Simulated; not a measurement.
# Simulated STM of graphene, 2 layers, AA

Wanted: filled- and empty-state images of graphene, 2 layers, AA.

Method: plane-wave DFT, PBE-D3(BJ), built-in PAW, in the first sound run; inputs show where later runs differ.

## Step 1: The structure

The cell holds 4 atoms: 4 C. Cell: a = 2.467 Å, b = 2.467 Å, c = 37.750 Å, α = 90.0°, β = 90.0°, γ = 120.0°. Vacuum lies along c.

## Step 2: Relaxation

The starting cell is a guess, so the in-plane lattice and the atoms are relaxed first, with the slab cut off from its images along the normal.

input.yaml reads:

```yaml
crystal:
  lattice:
    - [2.467, 0.0, 0.0]
    - [-1.2335, 2.1364846711, 0.0]
    - [0.0, 0.0, 37.750000002]
  atoms:
    - { symbol: C, position: [0.6666666667, 0.3333333333, 0.455629139] }
    - { symbol: C, position: [0.3333333333, 0.6666666667, 0.455629139] }
    - { symbol: C, position: [0.6666666667, 0.3333333333, 0.544370861] }
    - { symbol: C, position: [0.3333333333, 0.6666666667, 0.544370861] }
  periodic: [true, true, false]
kpoints:
  mp_grid: { grid: [13, 13, 1] }
hamiltonian:
  xc: pbe
  dispersion: d3bj
scf:
  occupations: { method: fermi_dirac, width: 0.05 }
  convergence: { dr2_threshold: 1.0e-09 }
relax:
  f_tol: 0.015
  max_steps: 90
  cell: {}
output:
  write_potential: true
  write_density: true
  volumetric_format: npy
```

The run is started by

```sh
$ dft run input.yaml --threads 2 --pin off --max-ram 3072MiB --backend cpu --events-out ev --progress --plain --runs-dir out
```

Numbers of over 12 decimals in the logs are rounded to 6 here.

What it wrote:

```text
Warning: relax.cell: scf.convergence.dr2_threshold = 1e-9 eV is looser than the 2.24438552741e-10 eV advised for a relaxation that steers and ends on the stress (1e-10 eV for each atom of the cell: 4, times the square of relax.cell.stress_2d_tol = 0.05 N/m over 13.4 Å (the atoms' height at the walk's start and 5 Å past either face), 3.745e-2 GPa, over a crystal's default 0.05). What an SCF threshold leaves in a stress goes as its square root, and in the free energy as the threshold itself, and one threshold admits the most on a small cell: [figures from the program's tests cut] Set scf.convergence.dr2_threshold to 2.24438552741e-10 eV or tighter. [rest of the remark cut]
Engine: dft, aarch64-unknown-linux-gnu
Pseudopotentials: kind: paw
Pseudopotential: C, paw, valence charge 4, recommended cutoff 420 eV (normal), C.paw
Functional definition: PBE
  parameter kappa = 0.804
  parameter beta = 0.066725
  exchange = pbe_x(kappa = kappa, mu = beta*pi^2/3)
  correlation = pbe_c(beta = beta)
Crystal: 4 atoms, lattice volume = 198.969 Å³
Basis set: ecut = 420 eV, 3769 PW (Γ), exchange–correlation on 36×36×512 points (8 copies of the dense FFT grid, shifted against one another)
Bands: 12, of which v1, the nominal top of the filled ones, is band 8 counted from 1 (7 counted from 0)
Symmetry: 24 space group operations
Space group: P6/mmm (ITA 191), of the structure as read, at distance tolerance 5.8e-5 Å
k-points: 21 of 169
Non-local potential: C, projectors of the file, l = 0: 2, l = 1: 2, l = 2: 1
PAW form: soft (Blöchl's): semilocal exchange-correlation on the pseudo side does not see the compensation charge
PAW one-centre angular grid: C, 110 points (default); XC on 64 Gauss nodes
Initial density: superposition of atomic densities (neutral atoms: chi_scale 0, normalization atom), corrected by the library's trained network
Initial wavefunctions: pseudopotential atomic-orbital guess
Functional: x = pbe(κ = 0.804, μ = 0.219515), c = pbe(β = 0.066725)
SCF iter   1: F=—  HF=-1004.196566 eV  |F-HF|=—  |Δ(HF+E_count)|=         —  Δρ=1.54e-3  dr2=5.53e-3  ethr=1.77e-3  ⟨swp⟩=13.1  Hψ=2469  notcnv=0
preconditioner: auto → Resta (q_TF=auto, 1.792 Å⁻¹)  ε∞=1.5  [insulator: Δε(μ)=0.849 eV  Ē_g=14.882 eV  σ=0.050 eV  W_gap=1.00  n_scr=20 (ndim 8)  ℏωp=10.5 eV  f_vac=0.800  D(μ)=0.00/eV (n_scr^D=0)  ε∞_Penn≈1.5  vacuum switching on, ρ_ref=1.6e-2 e/Å³]
SCF iter   2: F=—  HF=-1004.195924 eV  |F-HF|=—  |Δ(HF+E_count)|=   6.42e-4  Δρ=7.20e-4  dr2=9.81e-4  ethr=3.46e-5  ⟨swp⟩=3.4  Hψ=723  notcnv=0  defer=1
SCF iter   3: F=—  HF=-1004.196047 eV  |F-HF|=—  |Δ(HF+E_count)|=   1.23e-4  Δρ=1.68e-4  dr2=8.89e-5  ethr=6.13e-6  ⟨swp⟩=3.1  Hψ=570  notcnv=0
SCF iter   4: F=—  HF=-1004.196018 eV  |F-HF|=—  |Δ(HF+E_count)|=   2.91e-5  Δρ=7.02e-5  dr2=5.67e-6  ethr=5.55e-7  ⟨swp⟩=3.1  Hψ=515  notcnv=0
SCF iter   5: F=—  HF=-1004.196048 eV  |F-HF|=—  |Δ(HF+E_count)|=   3.03e-5  Δρ=1.39e-5  dr2=3.15e-7  ethr=3.54e-8  ⟨swp⟩=3.0  Hψ=570  notcnv=0
SCF iter   6: F=—  HF=-1004.196071 eV  |F-HF|=—  |Δ(HF+E_count)|=   2.30e-5  Δρ=3.04e-6  dr2=9.93e-9  ethr=1.97e-9  ⟨swp⟩=3.1  Hψ=524  notcnv=0
SCF iter   7: F=-1004.196071 eV  HF=-1004.196071 eV  |F-HF|=4.25e-11  |Δ(HF+E_count)|=   5.66e-9  Δρ=2.38e-7  dr2=2.03e-10  ethr=6.25e-12  ⟨swp⟩=10.9  Hψ=1831  notcnv=0
SCF 1 converged in 7 iterations: F = -1004.196071 eV  dr2 = 2.03e-10
  greatest PAW one-centre occupation: 0.672 electrons in one spin orbital (limit 2), on the C atom at site 3 (counted from 0), in its partial waves of l = 0
relax step   1: F+E_penalty+E_count = -1004.19607081 eV  Δ(F+E_penalty+E_count) = +0.000e0 eV  max|allowed force component| = 6.007e-2 eV/Å  Δτ_max = 0.0000 Å  P = -0.838 N/m  Ω = 198.969 Å³  fix = [c, alpha, beta]  reactions: c -0.000 N/m  (7 SCF iters, accepted)
Crystal: 4 atoms, lattice volume = 198.715 Å³
Initial density: handed on by an earlier stage of this run
Initial wavefunctions: those handed on with the density
SCF iter   1: F=—  HF=-1004.650279 eV  |F-HF|=—  |Δ(HF+E_count)|=         —  Δρ=2.96e-2  dr2=1.48e0  ethr=3.10e-3  ⟨swp⟩=11.6  Hψ=2214  notcnv=0
preconditioner: auto → Resta (q_TF=auto, 1.793 Å⁻¹)  ε∞=1.5  [insulator: Δε(μ)=1.213 eV  Ē_g=14.871 eV  σ=0.050 eV  W_gap=1.00  n_scr=20 (ndim 8)  ℏωp=10.5 eV  f_vac=0.788  D(μ)=0.00/eV (n_scr^D=0)  ε∞_Penn≈1.5  vacuum switching on, ρ_ref=1.6e-2 e/Å³]
SCF iter   2: F=—  HF=-1004.242498 eV  |F-HF|=—  |Δ(HF+E_count)|=   4.08e-1  Δρ=1.05e-2  dr2=1.55e-1  ethr=3.10e-3  ⟨swp⟩=4.8  Hψ=823  notcnv=0
SCF iter   3: F=—  HF=-1004.211073 eV  |F-HF|=—  |Δ(HF+E_count)|=   3.14e-2  Δρ=5.33e-3  dr2=2.26e-2  ethr=9.66e-4  ⟨swp⟩=4.3  Hψ=555  notcnv=0  defer=1
SCF iter   4: F=—  HF=-1004.208642 eV  |F-HF|=—  |Δ(HF+E_count)|=   2.43e-3  Δρ=4.59e-4  dr2=3.11e-4  ethr=1.41e-4  ⟨swp⟩=3.7  Hψ=646  notcnv=0
SCF iter   5: F=—  HF=-1004.208727 eV  |F-HF|=—  |Δ(HF+E_count)|=   8.46e-5  Δρ=1.71e-4  dr2=1.30e-4  ethr=1.95e-6  ⟨swp⟩=3.2  Hψ=572  notcnv=0
SCF iter   6: F=—  HF=-1004.208690 eV  |F-HF|=—  |Δ(HF+E_count)|=   3.66e-5  Δρ=4.74e-5  dr2=1.05e-5  ethr=8.14e-7  ⟨swp⟩=2.8  Hψ=398  notcnv=0
SCF iter   7: F=—  HF=-1004.208634 eV  |F-HF|=—  |Δ(HF+E_count)|=   5.55e-5  Δρ=7.88e-6  dr2=3.61e-7  ethr=6.55e-8  ⟨swp⟩=3.5  Hψ=508  notcnv=0
SCF iter   8: F=—  HF=-1004.208658 eV  |F-HF|=—  |Δ(HF+E_count)|=   2.40e-5  Δρ=6.35e-7  dr2=2.20e-9  ethr=2.26e-9  ⟨swp⟩=2.6  Hψ=481  notcnv=0
SCF iter   9: F=-1004.208658 eV  HF=-1004.208658 eV  |F-HF|=3.09e-11  |Δ(HF+E_count)|=  7.53e-11  Δρ=1.23e-7  dr2=1.52e-11  ethr=6.25e-12  ⟨swp⟩=10.8  Hψ=1804  notcnv=0
SCF 2 converged in 9 iterations: F = -1004.208658 eV  dr2 = 1.52e-11
relax step   2: F+E_penalty+E_count = -1004.20865845 eV  Δ(F+E_penalty+E_count) = -1.259e-2 eV  max|allowed force component| = 1.117e-2 eV/Å  Δτ_max = 0.1950 Å  P = -0.048 N/m  Ω = 198.715 Å³  energy of the carried Pulay correction = +1.446e-4 eV  fix = [c, alpha, beta]  reactions: c -0.000 N/m  (9 SCF iters, accepted)
Crystal: 4 atoms, lattice volume = 198.701 Å³
iter 1 solved again at ethr=2.47e-4 eV; its pass at ethr=3.10e-3 eV (dr2=3.95e-2 eV) is discarded
SCF iter   1: F=—  HF=-1004.221322 eV  |F-HF|=—  |Δ(HF+E_count)|=         —  Δρ=4.88e-3  dr2=3.93e-2  ethr=2.47e-4  ⟨swp⟩=2.1  Hψ=2020  notcnv=0
preconditioner: auto → Resta (q_TF=auto, 1.793 Å⁻¹)  ε∞=1.5  [insulator: Δε(μ)=1.149 eV  Ē_g=14.821 eV  σ=0.050 eV  W_gap=1.00  n_scr=20 (ndim 8)  ℏωp=10.5 eV  f_vac=0.795  D(μ)=0.00/eV (n_scr^D=0)  ε∞_Penn≈1.5  vacuum switching on, ρ_ref=1.6e-2 e/Å³]
SCF iter   2: F=—  HF=-1004.210711 eV  |F-HF|=—  |Δ(HF+E_count)|=   1.06e-2  Δρ=1.71e-3  dr2=4.36e-3  ethr=2.46e-4  ⟨swp⟩=3.6  Hψ=551  notcnv=0
SCF iter   3: F=—  HF=-1004.209871 eV  |F-HF|=—  |Δ(HF+E_count)|=   8.41e-4  Δρ=8.87e-4  dr2=5.98e-4  ethr=2.72e-5  ⟨swp⟩=2.8  Hψ=435  notcnv=0
SCF iter   4: F=—  HF=-1004.209801 eV  |F-HF|=—  |Δ(HF+E_count)|=   7.00e-5  Δρ=3.80e-4  dr2=1.15e-4  ethr=3.73e-6  ⟨swp⟩=2.1  Hψ=381  notcnv=0
SCF iter   5: F=—  HF=-1004.209787 eV  |F-HF|=—  |Δ(HF+E_count)|=   1.43e-5  Δρ=7.26e-5  dr2=4.00e-6  ethr=7.17e-7  ⟨swp⟩=2.7  Hψ=428  notcnv=0
SCF iter   6: F=—  HF=-1004.209709 eV  |F-HF|=—  |Δ(HF+E_count)|=   7.76e-5  Δρ=1.06e-5  dr2=9.29e-8  ethr=2.50e-8  ⟨swp⟩=3.2  Hψ=471  notcnv=0
SCF iter   7: F=—  HF=-1004.209729 eV  |F-HF|=—  |Δ(HF+E_count)|=   2.02e-5  Δρ=1.03e-6  dr2=1.11e-9  ethr=5.81e-10  ⟨swp⟩=2.5  Hψ=436  notcnv=0
SCF iter   8: F=-1004.209729 eV  HF=-1004.209729 eV  |F-HF|=2.23e-11  |Δ(HF+E_count)|=   5.32e-9  Δρ=9.62e-8  dr2=1.76e-11  ethr=6.25e-12  ⟨swp⟩=10.3  Hψ=1728  notcnv=0
SCF 3 converged in 8 iterations: F = -1004.209729 eV  dr2 = 1.76e-11
relax step   3: F+E_penalty+E_count = -1004.20972912 eV  Δ(F+E_penalty+E_count) = -1.071e-3 eV  max|allowed force component| = 5.962e-3 eV/Å  Δτ_max = 0.0306 Å  P = -0.038 N/m  Ω = 198.701 Å³  energy of the carried Pulay correction = +1.528e-4 eV  fix = [c, alpha, beta]  reactions: c -0.000 N/m  (8 SCF iters, accepted)
[...]
relax step   4: F+E_penalty+E_count = -1004.21005408 eV  Δ(F+E_penalty+E_count) = -3.250e-4 eV  max|allowed force component| = 1.930e-3 eV/Å  Δτ_max = 0.0350 Å  P = -0.013 N/m  Ω = 198.675 Å³  energy of the carried Pulay correction = +1.674e-4 eV  fix = [c, alpha, beta]  reactions: c -0.000 N/m  (8 SCF iters, accepted)
Initial wavefunctions: pseudopotential atomic-orbital guess (no wavefunctions were taken with the density)
iter 1 solved again at ethr=2.78e-7 eV; its pass at ethr=3.10e-3 eV (dr2=4.44e-5 eV) is discarded
SCF iter   1: F=—  HF=-1004.209886 eV  |F-HF|=—  |Δ(HF+E_count)|=         —  Δρ=3.59e-6  dr2=6.13e-9  ethr=2.78e-7  ⟨swp⟩=5.8  Hψ=3532  notcnv=0
eigensolver tolerance schedule: the retry pair's looser diagonalisation over-reported the residual by 7243.50 of it (diagonalisation noise at 1.85 of the residual, at the tolerance the schedule requests for it); recorded, not acted on — ethr = c·dr2/N_el stays at c = 1.0e-1
preconditioner: auto → Resta (q_TF=auto, 1.793 Å⁻¹)  ε∞=1.5  [insulator: Δε(μ)=1.102 eV  Ē_g=14.809 eV  σ=0.050 eV  W_gap=1.00  n_scr=20 (ndim 8)  ℏωp=10.5 eV  f_vac=0.795  D(μ)=0.00/eV (n_scr^D=0)  ε∞_Penn≈1.5  vacuum switching on, ρ_ref=1.6e-2 e/Å³]
SCF iter   2: F=—  HF=-1004.209889 eV  |F-HF|=—  |Δ(HF+E_count)|=   3.61e-6  Δρ=1.97e-6  dr2=2.98e-9  ethr=3.83e-11  ⟨swp⟩=5.0  Hψ=767  notcnv=0
SCF iter   3: F=-1004.209889 eV  HF=-1004.209889 eV  |F-HF|=2.33e-9  |Δ(HF+E_count)|=   3.45e-9  Δρ=1.18e-6  dr2=5.34e-10  ethr=6.25e-12  ⟨swp⟩=14.4  Hψ=2366  notcnv=0
SCF 5 converged in 3 iterations: F = -1004.209889 eV  dr2 = 5.34e-10
  greatest PAW one-centre occupation: 0.672 electrons in one spin orbital (limit 2), on the C atom at site 2 (counted from 0), in its partial waves of l = 0
relax step   5: F+E_penalty+E_count = -1004.20988921 eV  Δ(F+E_penalty+E_count) = +1.649e-4 eV  max|allowed force component| = 1.936e-3 eV/Å  Δτ_max = 0.0000 Å  P = -0.018 N/m  Ω = 198.675 Å³  fix = [c, alpha, beta]  reactions: c -0.000 N/m  stress off target by 1.82e-2 N/m on what of the cell is left free  SCF on the basis re-selected at this cell (its energy is not comparable with the rows above)  (3 SCF iters)
basis re-selected at this cell: Δ(F+E_penalty+E_count) = +1.649e-4 eV, ΔP = -0.005 N/m vs the last step (what re-selecting the basis moved, of the pressure what is left beyond the Pulay correction that the steps carried, after the strain that the cell walked since its last selection, with what the two solves' SCF thresholds leave and, on support functions, any second-order correction that the steps lacked; it is no m [...]
WARN: The output density's exchange-correlation potential varies sharply where the density is thin. Do not read a vacuum level from v_tot or v_xc, or from such a field of the output density. On a cell that repeats whose density bears no net charge and no dipole along the vacuum's axis use v_es (v_loc + v_h of the components); under efield.dipole_correction with no amplitude use v_es + v_field, which holds any externa [...]
SCF converged after 3 iterations
Free energy (F): -1004.209889 eV
Harris-Foulkes:  -1004.209889 eV  (|F-HF|=2.33e-9)
Internal energy: -1004.209888 eV  (E = F + TS)
E sigma→0 (E₀):  -1004.209889 eV
Entropy (-TS):   -0.000001 eV (-0.000 meV/atom)
Fermi energy:    -4.258436 eV
--- Per-component energies (eV) ---
  E_band       = -214.572069
  E_kinetic    = 363.533241
  E_local      = -32792.947984  (includes V_loc(G=0)·N_el)
  E_nonlocal   = 109.194992
  E_hartree    = 16185.244289
  E_xc         = -191.943567
  E_vxc        = -237.624800  (∫ρ·V_xc dr)
  E_paw        = -397.377525  (= ΣΔE_a)
  E_vpaw       = -27.216211  (= ΣTr[D̂ρ^β])
  E_aug_tail   = 0.000030  (compensation charges beyond the density's cutoff)
  E_ewald      = 15720.541890
  E_disp       = -0.455252  (pairwise vdW)
  E_smearing   = -0.000001  (= −TS)
  E_closure    = 0.000000  (closes the sum)
  Σ components = -1004.209889   (vs F -1004.209889, Δ=0.00e0)
--- Forces (eV/Å), atoms counted from 1 ---
  atom   1  C      0.00000000     0.00000000    -0.00193609
  atom   2  C      0.00000000    -0.00000000    -0.00193609
  atom   3  C      0.00000000     0.00000000     0.00193609
  atom   4  C      0.00000000    -0.00000000     0.00193609
  max |Σ_I F_I| component: 1.11e-16 eV/Å
--- 2D stress c σ (N/m, compression-positive) ---
       -0.018181       0.000000       0.000000
        0.000000      -0.018181       0.000000
        0.000000       0.000000       0.000000
  P = ½ c Tr σ = -0.0182 N/m
--- Band table (eV; the first three rows and the last of 21) ---
  k-point 0: bands = [... 4 lower, -7.3063, -7.3063, -7.2981, -7.2981, -0.8950, -0.5095, 0.2042, 0.2742]
  k-point 1: bands = [... 4 lower, -7.8673, -7.8567, -7.5986, -7.5898, -0.7072, -0.3186, 0.3983, 0.4687]
  k-point 2: bands = [... 4 lower, -9.3090, -9.2916, -8.3052, -8.2947, -0.1441, 0.2533, 0.9806, 1.0522]
  k-point 20: bands = [... 4 lower, -14.6025, -14.5673, -5.2612, -4.8096, -3.7072, -3.2882, 5.7005, 7.1488]
  the weakly bound empty levels are not read free of the cell's end (no_gap_told)
--- Relaxed structure (4 steps of the walk, 4 accepted, 1 SCFs on fresh bases) ---
  F+E_penalty+E_count = -1004.20988921 eV   max|allowed force component| = 1.936e-3 eV/Å   (the final SCF, on the basis selected at the relaxed cell)
  cell:  # Å, volume = 198.6752 Å³
    - [2.465177, 0.0, 0.0]
    - [-1.232588, 2.134906, 0.0]
    - [0.0, 0.0, 37.750000002]
  atoms:
    - { symbol: C, position: [0.666667, 0.333333, 0.452201] }
    - { symbol: C, position: [0.333333, 0.666667, 0.452201] }
    - { symbol: C, position: [0.666667, 0.333333, 0.547799] }
    - { symbol: C, position: [0.333333, 0.666667, 0.547799] }
```

Wall time 17 s (2 threads of Arm Neoverse N1, shared host); peak memory 0.41 GiB; 33 s of CPU time.

Step by step:

```
step  energy less that of the first step (eV)  largest force component (eV/Å)  volume (Å³)
   1                                   0.0000                          0.0601       198.97
   2                                  -0.0126                          0.0112       198.72
   3                                  -0.0137                          0.0060       198.70
   4                                  -0.0140                          0.0019       198.68
  5*                                  -0.0138                          0.0019       198.68
```

Relaxation steps marked * repeat the geometry before them on a plane-wave basis chosen anew for their cell, so energy and pressure can jump there.

Forces are held to the 24 operations that the run works with; a distortion that breaks them can't arise in this run.

```
cell as run  before  after  change
      a (Å)   2.467  2.465  -0.1 %
      b (Å)   2.467  2.465  -0.1 %
```

The atoms that moved most (Å, along periodic axes as changes of fractional coordinates times the final cell, across vacuum about the mean position):

```
atom     dx     dy      dz  length
  C1  0.000  0.000  -0.129   0.129
  C2  0.000  0.000  -0.129   0.129
  C3  0.000  0.000   0.129   0.129
  C4  0.000  0.000   0.129   0.129
```

The relaxed structure:

```cif
data_structure
_symmetry_space_group_name_H-M 'P 1'
_symmetry_Int_Tables_number 1
_cell_length_a 2.4652
_cell_length_b 2.4652
_cell_length_c 37.7500
_cell_angle_alpha 90.000
_cell_angle_beta 90.000
_cell_angle_gamma 120.000
_cell_volume 198.68
loop_
_atom_site_label
_atom_site_type_symbol
_atom_site_fract_x
_atom_site_fract_y
_atom_site_fract_z
_atom_site_occupancy
C1 C 0.66667 0.33333 0.45220 1
C2 C 0.33333 0.66667 0.45220 1
C3 C 0.66667 0.33333 0.54780 1
C4 C 0.33333 0.66667 0.54780 1
```

The lattice constant a goes from 2.467 to 2.465 Å.

[end of part 1 of 3]

[Logs are printed without paths, hosts, clocks, repeated set-up lines and the standing remarks that a program may print on its own settings, such as how far it seeks lower states.]

[Hosts, paths, dates, database ids (printed as entryN), source tags and the programs' standing remarks are cut or masked in the printed files.]
